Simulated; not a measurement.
# H on Ti(0001): change of the work function

Aim: the work function of Ti(0001) at several coverages of H (fcc site), and the dipole that each adsorbate carries.

Program: an electronic-structure code. Level of theory: plane-wave DFT, PBE, built-in PAW, in the first sound run; inputs show where later runs differ. Results are calculated unless marked as measured.

Report form: the programs' logs are mostly left out.

**1. Starting point**

The cell holds 4 atoms: 4 Ti. Cell: a = 2.950 Å, b = 2.950 Å, c = 25.027 Å, α = 90.0°, β = 90.0°, γ = 60.0°. Vacuum lies along c.

Coordinates:

```cif
data_structure
_symmetry_space_group_name_H-M 'P 1'
_symmetry_Int_Tables_number 1
_cell_length_a 2.9500
_cell_length_b 2.9500
_cell_length_c 25.0269
_cell_angle_alpha 90.000
_cell_angle_beta 90.000
_cell_angle_gamma 60.000
_cell_volume 188.62
loop_
_atom_site_label
_atom_site_type_symbol
_atom_site_fract_x
_atom_site_fract_y
_atom_site_fract_z
_atom_site_occupancy
Ti1 Ti 0.66667 0.66667 0.35961 1
Ti2 Ti 0.00000 0.00000 0.45320 1
Ti3 Ti 0.66667 0.66667 0.54680 1
Ti4 Ti 0.00000 0.00000 0.64039 1
```

**2. The clean slab**

The bare slab comes first, as the zero from which every change is counted. The two lowest layers are held at bulk places and the upper ones relax. The dipole correction removes the false field that a one-sided slab makes across the periodic vacuum, so each face gets a flat vacuum level of its own.

input.yaml reads:

```yaml
crystal:
  lattice:
    - [2.95, 0.0, 0.0]
    - [1.475, 2.5547749412, 0.0]
    - [0.0, 0.0, 25.0269]
  atoms:
    - { symbol: Ti, position: [0.6666666667, 0.6666666667, 0.3596130564] }
    - { symbol: Ti, position: [0.0, 0.0, 0.4532043521] }
    - { symbol: Ti, position: [0.6666666667, 0.6666666667, 0.5467956479] }
    - { symbol: Ti, position: [0.0, 0.0, 0.6403869436] }
kpoints:
  mp_grid: { grid: [12, 12, 1] }
hamiltonian:
  xc: pbe
scf:
  occupations: { method: fermi_dirac, width: 0.1 }
  convergence: { dr2_threshold: 1.0e-08 }
efield:
  axis: 3
  dipole_correction: true
  ramp_position: 0.97
  ramp_width: 0.06
relax:
  f_tol: 0.02
  max_steps: 60
  constraints: [{ sites: [0, 1] }]
output:
  write_potential: true
  write_density: true
  volumetric_format: npy
```

Run with:

```
$ dft run input.yaml --threads 8 --pin off --max-ram 12288MiB --backend cpu --events-out ev --progress --plain --runs-dir out
```

Elapsed: 9.2 s, on 8 threads of Intel Xeon Platinum 8259CL at 2.50GHz (Skylake/Cascade Lake), shared host; peak memory 0.7 GiB.

The steps of the relaxation:

| step | energy less that of the first step (eV) | largest force component (eV/Å) |
| --- | --- | --- |
| 1 | 0.0000 | 0.6136 |
| 2 | -0.0393 | 0.4318 |
| 3 | -0.0561 | 0.0119 |

The run keeps the 6 symmetry operations that it works with, so distortions that break them were not tested.

The atoms that moved most (Å):

| atom | dx | dy | dz | length |
| --- | --- | --- | --- | --- |
| Ti4 | 0.000 | 0.000 | -0.106 | 0.106 |
| Ti3 | 0.000 | 0.000 | 0.068 | 0.068 |

Numbers from this step:

| Property | Result |
| --- | --- |
| energy at zero smearing | -9996.7499 eV |
| work function, upper face | 4.373 eV |
| work function, lower face | 4.423 eV |
| dipole along the normal | 0.002103 e·Å |
| step between the vacuum levels | -0.05050 eV |

Running mean over 2.342 Å of the planar mean; the ramp of the sawtooth is left out. Electron's electrostatic potential energy less the Fermi level against z:

| z (Å) | electron's electrostatic potential energy less the Fermi level (eV) |
| --- | --- |
| 4 | 4.42 |
| 5 | 4.40 |
| 6 | 4.24 |
| 7 | 2.89 |
| 8 | -3.13 |
| 9 | -6.74 |
| 10 | -6.59 |
| 11 | -6.58 |
| 12 | -6.38 |
| 13 | -6.32 |
| 14 | -6.94 |
| 15 | -7.68 |
| 16 | -6.81 |
| 17 | -2.61 |
| 18 | 3.07 |
| 19 | 4.22 |
| 20 | 4.36 |
| 21 | 4.37 |

The relaxation took 3 steps and lowered the energy by 0.056 eV; the largest force on the free atoms ends at 0.012 eV/Å.

The work function of the upper face is 4.37 eV.

**3. Adsorbate added, k-mesh 4×4×1, coverage 0.111 ML**

System of this step: H/Ti(0001). The cell holds 37 atoms: 36 Ti and 1 H. Its edges and angles: a = 8.850 Å, b = 8.850 Å, c = 25.786 Å, α = 90.0°, β = 90.0°, γ = 60.0°. Vacuum lies along c.

The clean slab as it ended is repeated in the plane and the adsorbate is set on one face; the cell's size fixes the coverage, and the k-mesh shrinks with it to keep the sampling density about even. Adsorbate and upper layers relax, since the dipole depends on the height.

input.yaml reads:

```yaml
crystal:
  lattice:
    - [8.8500000001, 0.0, 0.0]
    - [4.425, 7.6643248235, 0.0]
    - [0.0, 0.0, 25.7857247191]
  atoms:
    - { symbol: Ti, position: [0.2222222222, 0.2222222222, 0.3490303297] }
    - { symbol: Ti, position: [0.0, 0.0, 0.439867412] }
    - { symbol: Ti, position: [0.2222222222, 0.2222222222, 0.5333417649] }
    - { symbol: Ti, position: [0.0, 0.0, 0.6174454672] }
    - { symbol: Ti, position: [0.2222222222, 0.5555555556, 0.3490303297] }
    - { symbol: Ti, position: [0.0, 0.3333333333, 0.439867412] }
    - { symbol: Ti, position: [0.2222222222, 0.5555555556, 0.5333417649] }
    - { symbol: Ti, position: [0.0, 0.3333333333, 0.6174454672] }
[... 25 atom lines left out ...]
    - { symbol: Ti, position: [0.6666666667, 0.6666666667, 0.439867412] }
    - { symbol: Ti, position: [0.8888888889, 0.8888888889, 0.5333417649] }
    - { symbol: Ti, position: [0.6666666667, 0.6666666667, 0.6174454672] }
    - { symbol: H, position: [0.1111111111, 0.1111111111, 0.6509696703] }
kpoints:
  mp_grid: { grid: [4, 4, 1] }
hamiltonian:
  xc: pbe
scf:
  occupations: { method: fermi_dirac, width: 0.1 }
  convergence: { dr2_threshold: 1.0e-08 }
efield:
  axis: 3
  dipole_correction: true
  ramp_position: 0.97
  ramp_width: 0.06
relax:
  f_tol: 0.02
  max_steps: 60
  constraints:
    - { sites: [0, 1, 4, 5, 8, 9, 12, 13, 16, 17, 20, 21, 24, 25, 28, 29, 32, 33] }
output:
  bader: true
  write_potential: true
  write_density: true
  volumetric_format: npy
```

Wall time 5 min (8 threads); peak memory 7.4 GiB; 36 min of CPU time.

The steps of the relaxation:

| step | energy less that of the first step (eV) | largest force component (eV/Å) |
| --- | --- | --- |
| 1 | 0.0000 | 0.5324 |
| 2 | -0.0604 | 0.1005 |
| 3 | -0.0643 | 0.0152 |

Forces are held to the 6 operations that the run works with; a distortion that breaks them can't arise in this run.

The atoms that moved most (Å):

| atom | dx | dy | dz | length |
| --- | --- | --- | --- | --- |
| H37 | 0.000 | 0.000 | 0.219 | 0.219 |
| Ti8 | 0.000 | -0.023 | 0.020 | 0.030 |
| Ti16 | -0.020 | 0.011 | 0.020 | 0.030 |
| Ti4 | 0.020 | 0.011 | 0.020 | 0.030 |
| Ti24 | 0.000 | -0.015 | -0.013 | 0.020 |
| Ti32 | -0.013 | 0.008 | -0.013 | 0.020 |
| Ti20 | 0.013 | 0.008 | -0.013 | 0.020 |
| Ti31 | 0.000 | -0.002 | -0.015 | 0.016 |

Final coordinates:

```xyz
37
Lattice="8.8500 0.0000 0.0000 4.4250 7.6643 0.0000 0.0000 0.0000 25.7857" Properties=species:S:1:pos:R:3
Ti    2.9500    1.7032    9.0000
Ti    0.0000    0.0000   11.3423
Ti    2.9501    1.7033   13.7584
Ti    0.0199    0.0115   15.9408
Ti    4.4250    4.2580    9.0000
Ti    1.4750    2.5548   11.3423
Ti    4.4206    4.2605   13.7408
Ti    1.4750    2.5318   15.9408
Ti    5.9000    6.8127    9.0000
Ti    2.9500    5.1095   11.3423
Ti    5.9000    6.8126   13.7584
Ti    2.9455    5.1122   15.9096
Ti    5.9000    1.7032    9.0000
Ti    2.9500    0.0000   11.3423
Ti    5.9000    1.6982   13.7408
Ti    2.9301    0.0115   15.9408
Ti    7.3750    4.2580    9.0000
Ti    4.4250    2.5548   11.3423
Ti    7.3794    4.2605   13.7408
Ti    4.4384    2.5625   15.9086
Ti    8.8500    6.8127    9.0000
Ti    5.9000    5.1095   11.3423
Ti    8.8483    6.8137   13.7372
Ti    5.9000    5.0941   15.9086
Ti    8.8500    1.7032    9.0000
Ti    5.9000    0.0000   11.3423
Ti    8.8499    1.7033   13.7584
Ti    5.9000   -0.0052   15.9096
Ti   10.3250    4.2580    9.0000
Ti    7.3750    2.5548   11.3423
Ti   10.3250    4.2560   13.7372
Ti    7.3616    2.5625   15.9086
Ti   11.8000    6.8127    9.0000
Ti    8.8500    5.1095   11.3423
Ti   11.8017    6.8137   13.7372
Ti    8.8545    5.1122   15.9096
H     1.4750    0.8516   17.0045
```

Numbers from this step:

```
energy at zero smearing        : -89987.6903 eV
work function, upper face      : 4.363 eV
work function, lower face      : 4.422 eV
dipole along the normal        : 0.02197 e·Å
step between the vacuum levels : -0.05861 eV
```

Running mean over 2.342 Å of the planar mean; the ramp of the sawtooth is left out. The electron's electrostatic potential energy less the Fermi level by z:

| z (Å) | electron's electrostatic potential energy less the Fermi level (eV) |
| --- | --- |
| 3.5 | 4.42 |
| 4.0 | 4.42 |
| 4.5 | 4.42 |
| 5.0 | 4.40 |
| 5.5 | 4.36 |
| 6.0 | 4.24 |
| 6.5 | 3.88 |
| 7.0 | 2.90 |
| 7.5 | 0.385 |
| 8.0 | -3.13 |
| 8.5 | -5.87 |
| 9.0 | -6.74 |
| 9.5 | -6.71 |
| 10.0 | -6.59 |
| 10.5 | -6.56 |
| 11.0 | -6.58 |
| 11.5 | -6.57 |
| 12.0 | -6.41 |
| 12.5 | -6.29 |
| 13.0 | -6.36 |
| 13.5 | -6.58 |
| 14.0 | -6.93 |
| 14.5 | -7.50 |
| 15.0 | -7.63 |
| 15.5 | -7.29 |
| 16.0 | -6.85 |
| 16.5 | -5.64 |
| 17.0 | -2.67 |
| 17.5 | 0.776 |
| 18.0 | 3.01 |
| 18.5 | 3.91 |
| 19.0 | 4.21 |
| 19.5 | 4.32 |
| 20.0 | 4.35 |
| 20.5 | 4.36 |
| 21.0 | 4.36 |
| 21.5 | 4.36 |
| 22.0 | 4.36 |
| 22.5 | 4.36 |

The relaxation took 3 steps and lowered the energy by 0.064 eV; the largest force on the free atoms ends at 0.015 eV/Å.

The covered face has 4.36 eV, -0.01 eV against the clean one; the bare back face has moved by -0.00 eV, a measure of how thin the slab is.

**4. Adsorbate added, k-mesh 6×6×1, coverage 0.25 ML**

System of this step: H/Ti(0001). The cell holds 17 atoms: 16 Ti and 1 H. Cell: a = 5.900 Å, b = 5.900 Å, c = 25.786 Å, α = 90.0°, β = 90.0°, γ = 60.0°. Vacuum lies along c.

Another coverage, to see how the dipoles act on each other as their distance changes.

input.yaml reads:

```yaml
crystal:
  lattice:
    - [5.9, 0.0, 0.0]
    - [2.95, 5.1095498824, 0.0]
    - [0.0, 0.0, 25.7857247191]
  atoms:
    - { symbol: Ti, position: [0.3333333333, 0.3333333333, 0.3490303297] }
    - { symbol: Ti, position: [0.0, 0.0, 0.439867412] }
    - { symbol: Ti, position: [0.3333333333, 0.3333333333, 0.5333417649] }
    - { symbol: Ti, position: [0.0, 0.0, 0.6174454672] }
    - { symbol: Ti, position: [0.3333333333, 0.8333333333, 0.3490303297] }
    - { symbol: Ti, position: [0.0, 0.5, 0.439867412] }
    - { symbol: Ti, position: [0.3333333333, 0.8333333333, 0.5333417649] }
    - { symbol: Ti, position: [0.0, 0.5, 0.6174454672] }
    - { symbol: Ti, position: [0.8333333333, 0.3333333333, 0.3490303297] }
    - { symbol: Ti, position: [0.5, 0.0, 0.439867412] }
    - { symbol: Ti, position: [0.8333333333, 0.3333333333, 0.5333417649] }
    - { symbol: Ti, position: [0.5, 0.0, 0.6174454672] }
    - { symbol: Ti, position: [0.8333333333, 0.8333333333, 0.3490303297] }
    - { symbol: Ti, position: [0.5, 0.5, 0.439867412] }
    - { symbol: Ti, position: [0.8333333333, 0.8333333333, 0.5333417649] }
    - { symbol: Ti, position: [0.5, 0.5, 0.6174454672] }
    - { symbol: H, position: [0.1666666667, 0.1666666667, 0.6509696703] }
kpoints:
  mp_grid: { grid: [6, 6, 1] }
hamiltonian:
  xc: pbe
scf:
  occupations: { method: fermi_dirac, width: 0.1 }
  convergence: { dr2_threshold: 1.0e-08 }
efield:
  axis: 3
  dipole_correction: true
  ramp_position: 0.97
  ramp_width: 0.06
relax:
  f_tol: 0.02
  max_steps: 60
  constraints: [{ sites: [0, 1, 4, 5, 8, 9, 12, 13] }]
output:
  bader: true
  dos: { projected: true, e_range: [-8, 4] }
  write_potential: true
  write_density: true
  volumetric_format: npy
  elf: true
```

The job ended after 89 s (8 threads; peak memory 3.2 GiB).

Step by step:

| step | energy less that of the first step (eV) | largest force component (eV/Å) |
| --- | --- | --- |
| 1 | 0.0000 | 0.5800 |
| 2 | -0.0642 | 0.1590 |
| 3 | -0.0677 | 0.0101 |

The run keeps the 6 symmetry operations that it works with, so distortions that break them were not tested.

The atoms that moved most (Å):

| atom | dx | dy | dz | length |
| --- | --- | --- | --- | --- |
| H17 | 0.000 | 0.000 | 0.223 | 0.223 |
| Ti16 | 0.000 | 0.000 | -0.039 | 0.039 |
| Ti4 | 0.015 | 0.009 | 0.022 | 0.028 |
| Ti12 | -0.015 | 0.009 | 0.022 | 0.028 |
| Ti8 | 0.000 | -0.018 | 0.022 | 0.028 |
| Ti15 | 0.000 | 0.000 | -0.010 | 0.010 |
| Ti11 | 0.006 | -0.004 | -0.005 | 0.008 |
| Ti3 | -0.006 | -0.004 | -0.005 | 0.008 |

The relaxed structure:

```
Ti H
1.0
     5.90000    0.00000    0.00000
     2.95000    5.10955    0.00000
     0.00000    0.00000   25.78572
Ti H
16 1
Cartesian
  2.9500 1.7032 9.0000
  0.0000 0.0000 11.3423
  2.9439 1.6997 13.7480
  0.0154 0.0089 15.9429
  4.4250 4.2580 9.0000
  1.4750 2.5548 11.3423
  4.4250 4.2650 13.7480
  1.4750 2.5369 15.9429
  5.9000 1.7032 9.0000
  2.9500 0.0000 11.3423
  5.9061 1.6997 13.7480
  2.9346 0.0089 15.9429
  7.3750 4.2580 9.0000
  4.4250 2.5548 11.3423
  7.3750 4.2580 13.7426
  4.4250 2.5548 15.8819
  1.4750 0.8516 17.0084
```

Numbers from this step:

```yaml
energy_at_zero_smearing: -40003.9539 eV
work_function_upper_face: 4.305 eV
work_function_lower_face: 4.417 eV
dipole_along_the_normal: 0.01866 e·Å
step_between_the_vacuum_levels: -0.1120 eV
```

The density of states has structure finer than the step of the table below, so its rows give means over 0.2 eV, whole bins alone (the curve runs from -8 to 0.66 eV). Peaks (eV: height): -1.26: 47.3, -1.20: 51.5, -0.72: 63.7, -0.36: 52.7, -0.06: 58.3, 0.00: 49.7, 0.39: 46.8.

The density of states by energy, zero at the Fermi level; means over each step:

| energy (eV) | density of states (states/eV a cell) |
| --- | --- |
| -6.2 | 0 |
| -6.0 | 0.0961 |
| -5.8 | 1.31 |
| -5.6 | 1.48 |
| -5.4 | 2.17 |
| -5.2 | 6.30 |
| -5.0 | 2.11 |
| -4.8 | 1.57 |
| -4.6 | 1.64 |
| -4.4 | 2.50 |
| -4.2 | 2.25 |
| -4.0 | 2.83 |
| -3.8 | 4.57 |
| -3.6 | 2.56 |
| -3.4 | 3.94 |
| -3.2 | 2.38 |
| -3.0 | 7.15 |
| -2.8 | 8.95 |
| -2.6 | 5.82 |
| -2.4 | 14.2 |
| -2.2 | 14.2 |
| -2.0 | 19.6 |
| -1.8 | 21.4 |
| -1.6 | 20.7 |
| -1.4 | 14.3 |
| -1.2 | 26.6 |
| -1.0 | 20.3 |
| -0.8 | 41.9 |
| -0.6 | 22.3 |
| -0.4 | 18.9 |
| -0.2 | 22.6 |
| 0.0 | 37.7 |
| 0.2 | 30.8 |
| 0.4 | 36.6 |

Projected DOS per atom over height of the atomic layer and energy from the Fermi level. Layers: Ti4 Ti4 Ti4 Ti4 H from below.

Ten even steps from '0' (0.00 states/eV) to '9' (2.72 states/eV), each cell a mean:
```
96580
95470
63250
67660
53440
34430
34540
23420
11110
11110
00000
00100
00000
00000
00014
00002
00000
00000
00000
00000
00000
00000
```
Columns: height of the atomic layer (Å) from 9 to 17.0 (not evenly spaced); rows upwards: energy from the Fermi level (eV) from -7.96 to 0.645.

Electrostatic potential energy in the ca plane at fractional y = 0.000, with atoms of Ti within 0.2 Å of it. With pseudopotentials it is smooth inside the atoms' cores, unlike the true potential.

Values in eV, 9 rows by 16 columns, each cell a mean:
```
  1   2 -22 -25   1   2  -3 -30 -13   5   6   6   6   6   6   6
 -8  -1  -2  -3   0  -8   0  -5   1   6   6   6   6   6   6   6
-10  -2   0   0   0 -11   1  -1   2   6   6   6   6   6   6   6
  0   2 -19 -21   1   1  -2 -27 -10   5   6   6   6   6   6   6
  3   2 -27 -29   1   4  -5 -34 -17   4   6   6   6   6   6   6
 -2   1 -12 -14   1  -2  -1 -20  -6   5   6   6   6   6   6   6
-12  -2   2   1   0 -13   0   0   3   6   6   6   6   6   6   6
 -5   0  -7  -9   1  -5   0 -14  -3   5   6   6   6   6   6   6
  3   2 -25 -28   1   3  -5 -34 -16   4   6   6   6   6   6   6
```
Columns run along c (16.0 Å, from fractional 0.33 to 0.95 of the cell; values clipped at the 3rd and 97th percentile), rows up along a (5.9 Å). Atoms in or near the plane, at fractional coordinates: Ti at (0.44, 0.00), Ti at (0.62, 0.00), Ti at (0.44, 0.50), Ti at (0.62, 0.50).

Valence density in the ca plane at fractional y = 0.000, with atoms of Ti within 0.2 Å of it. It is the smooth field of the valence electrons, not physical close to the nuclei.

Ten steps, logarithmic in the rise over the least value, from '0' (0.00 × 1e0 e/Å³) to '9' (9.69 × 1e0 e/Å³), each cell a mean:
```
22222369985222222247997410000000000000000000
22222246763222222224674210000000000000000000
23322223332222332222332110000000000000000000
34432222222223443222221110000000000000000000
34322222222222333222222110000000000000000000
22222234542222232223553110000000000000000000
22222258874222222236886310000000000000000000
12222379996222222248998410000000000000000000
22222369985222222247997410000000000000000000
22222246763222222235775210000000000000000000
23322223332222332222332211000000000000000000
34432222222223443222222221000000000000000000
34322222222223333222222211000000000000000000
22222234542222232223553210000000000000000000
22222258874222222236886310000000000000000000
12222379996222222248998410000000000000000000
```
Columns run along c (16.0 Å, from fractional 0.33 to 0.95 of the cell), rows up along a (5.9 Å). Atoms in or near the plane, at fractional coordinates: Ti at (0.44, 0.00), Ti at (0.62, 0.00), Ti at (0.44, 0.50), Ti at (0.62, 0.50).

ELF in the ca plane at fractional y = 0.000, with atoms of Ti within 0.2 Å of it. It is the smooth field of the valence electrons, not physical close to the nuclei.

Values, 9 rows by 16 columns, each cell a mean:
```
0.39 0.41 0.39 0.42 0.35 0.47 0.34 0.48 0.28 0.07 0.03 0.00 0.00 0.00 0.00 0.00
0.19 0.22 0.25 0.23 0.24 0.18 0.25 0.24 0.24 0.26 0.06 0.01 0.00 0.00 0.00 0.00
0.21 0.21 0.29 0.25 0.24 0.19 0.27 0.25 0.30 0.30 0.07 0.01 0.00 0.00 0.00 0.00
0.30 0.37 0.35 0.39 0.32 0.36 0.30 0.47 0.23 0.09 0.03 0.00 0.00 0.00 0.00 0.00
0.57 0.50 0.40 0.40 0.41 0.68 0.43 0.36 0.36 0.04 0.01 0.00 0.00 0.00 0.00 0.00
0.20 0.29 0.27 0.30 0.28 0.23 0.27 0.38 0.21 0.20 0.03 0.00 0.00 0.00 0.00 0.00
0.24 0.21 0.34 0.29 0.25 0.23 0.28 0.23 0.50 0.50 0.05 0.00 0.00 0.00 0.00 0.00
0.17 0.26 0.25 0.25 0.26 0.18 0.25 0.30 0.24 0.27 0.03 0.00 0.00 0.00 0.00 0.00
0.52 0.48 0.40 0.41 0.40 0.62 0.41 0.40 0.34 0.05 0.01 0.00 0.00 0.00 0.00 0.00
```
Columns run along c (16.0 Å, from fractional 0.33 to 0.95 of the cell), rows up along a (5.9 Å). Atoms in or near the plane, at fractional coordinates: Ti at (0.44, 0.00), Ti at (0.62, 0.00), Ti at (0.44, 0.50), Ti at (0.62, 0.50).

The relaxation took 3 steps and lowered the energy by 0.068 eV; the largest force on the free atoms ends at 0.010 eV/Å.

By hand: a sheet of dipoles makes a step −p/(ε₀A) in the electron's potential. With e/ε₀ = 180.95 V·Å, p = 0.01866 e·Å and A = 30.15 Å², that is −180.95 × (0.01866) / 30.15 = -0.112 eV, and the two vacuum levels of the run differ by -0.112 eV.

The covered face has 4.30 eV, -0.07 eV against the clean one; the bare back face has moved by -0.01 eV, a measure of how thin the slab is.

(Continued in part 2 of 2.)

[Logs are printed without paths, hosts, clocks, repeated set-up lines and the standing remarks that a program may print on its own settings, such as how far it seeks lower states.]

[Hosts, paths, dates, database ids (printed as entryN), source tags and the programs' standing remarks are cut or masked in the printed files.]

[Maps of the electrostatic potential energy from the program leave out the sawtooth potential of an applied field or a dipole correction, so their vacuum need not be flat; planar profiles and work functions include it.]

[The density of states shown here was stored with 400 of the rows of the run's finer table, so its peaks can read low, often by over a quarter, or be missed, and its means over a window can be off by a tenth or more.]
